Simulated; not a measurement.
Computed results, one entry a study.

```cif
data_asau14
_symmetry_space_group_name_H-M 'P 1'
_symmetry_Int_Tables_number 1
_cell_length_a 4.9970
_cell_length_b 4.9970
_cell_length_c 28.0224
_cell_angle_alpha 90.000
_cell_angle_beta 90.000
_cell_angle_gamma 60.000
_cell_volume 605.96
loop_
_atom_site_label
_atom_site_type_symbol
_atom_site_fract_x
_atom_site_fract_y
_atom_site_fract_z
_atom_site_occupancy
Au1 Au 0.00000 0.33333 0.32117 1
Au2 Au 0.33333 0.66667 0.32117 1
Au3 Au 0.66667 0.00000 0.32117 1
Au4 Au 0.00000 0.00000 0.40523 1
Au5 Au 0.33333 0.33333 0.40523 1
Au6 Au 0.66667 0.66667 0.40523 1
Au7 Au 0.00222 0.66667 0.48909 1
Au8 Au 0.33111 0.00222 0.48909 1
Au9 Au 0.66667 0.33111 0.48909 1
Au10 Au 0.99855 0.33478 0.57352 1
Au11 Au 0.33478 0.66667 0.57352 1
Au12 Au 0.66667 0.99855 0.57352 1
Au13 Au 0.00000 0.00000 0.65936 1
Au14 Au 0.33333 0.33333 0.65936 1
As15 As 0.66667 0.66667 0.65588 1
_calc_subject 'Slab bands of Au(111)-(√3×√3)R30°-As surface alloy'
_calc_method 'plane-wave DFT, PBEsol, built-in PAW (and 2 further levels or steps)'
_calc_program 'unnamed code'
_calc_settings_of_one_run 'cutoff 420 eV, 12×12×1 k-mesh, Fermi-Dirac occupations, smearing width 0.05 eV, surface Au(111)-(√3×√3)R30°-As surface alloy, PAW set soft 2'
_calc_cost '5 runs, 2.5 h in all on 4 threads of Arm Neoverse V1, shared host (the runs of this entry)'
_calc_notes 'The program’s warnings: xc potential rough in thin density. The in-plane lattice is held at a typed value, so part of the relaxation answers the strain against the functional’s own lattice constant. Image-potential states are missing at this level, since the potential falls off too fast in the vacuum.'
_calc_work_function_upper_face '5.02 eV'
_calc_work_function_lower_face '5.29 eV'
_calc_largest_split_over_2k_that_stays_linear_in_k '0.748 eV Å'
```

[Logs are printed without paths, hosts, clocks, repeated set-up lines and the standing remarks that a program may print on its own settings, such as how far it seeks lower states.]

[Hosts, paths, dates, database ids (printed as entryN), source tags and the programs' standing remarks are cut or masked in the printed files.]

[Maps of the electrostatic potential energy from the program leave out the sawtooth potential of an applied field or a dipole correction, so their vacuum need not be flat; planar profiles and work functions include it.]
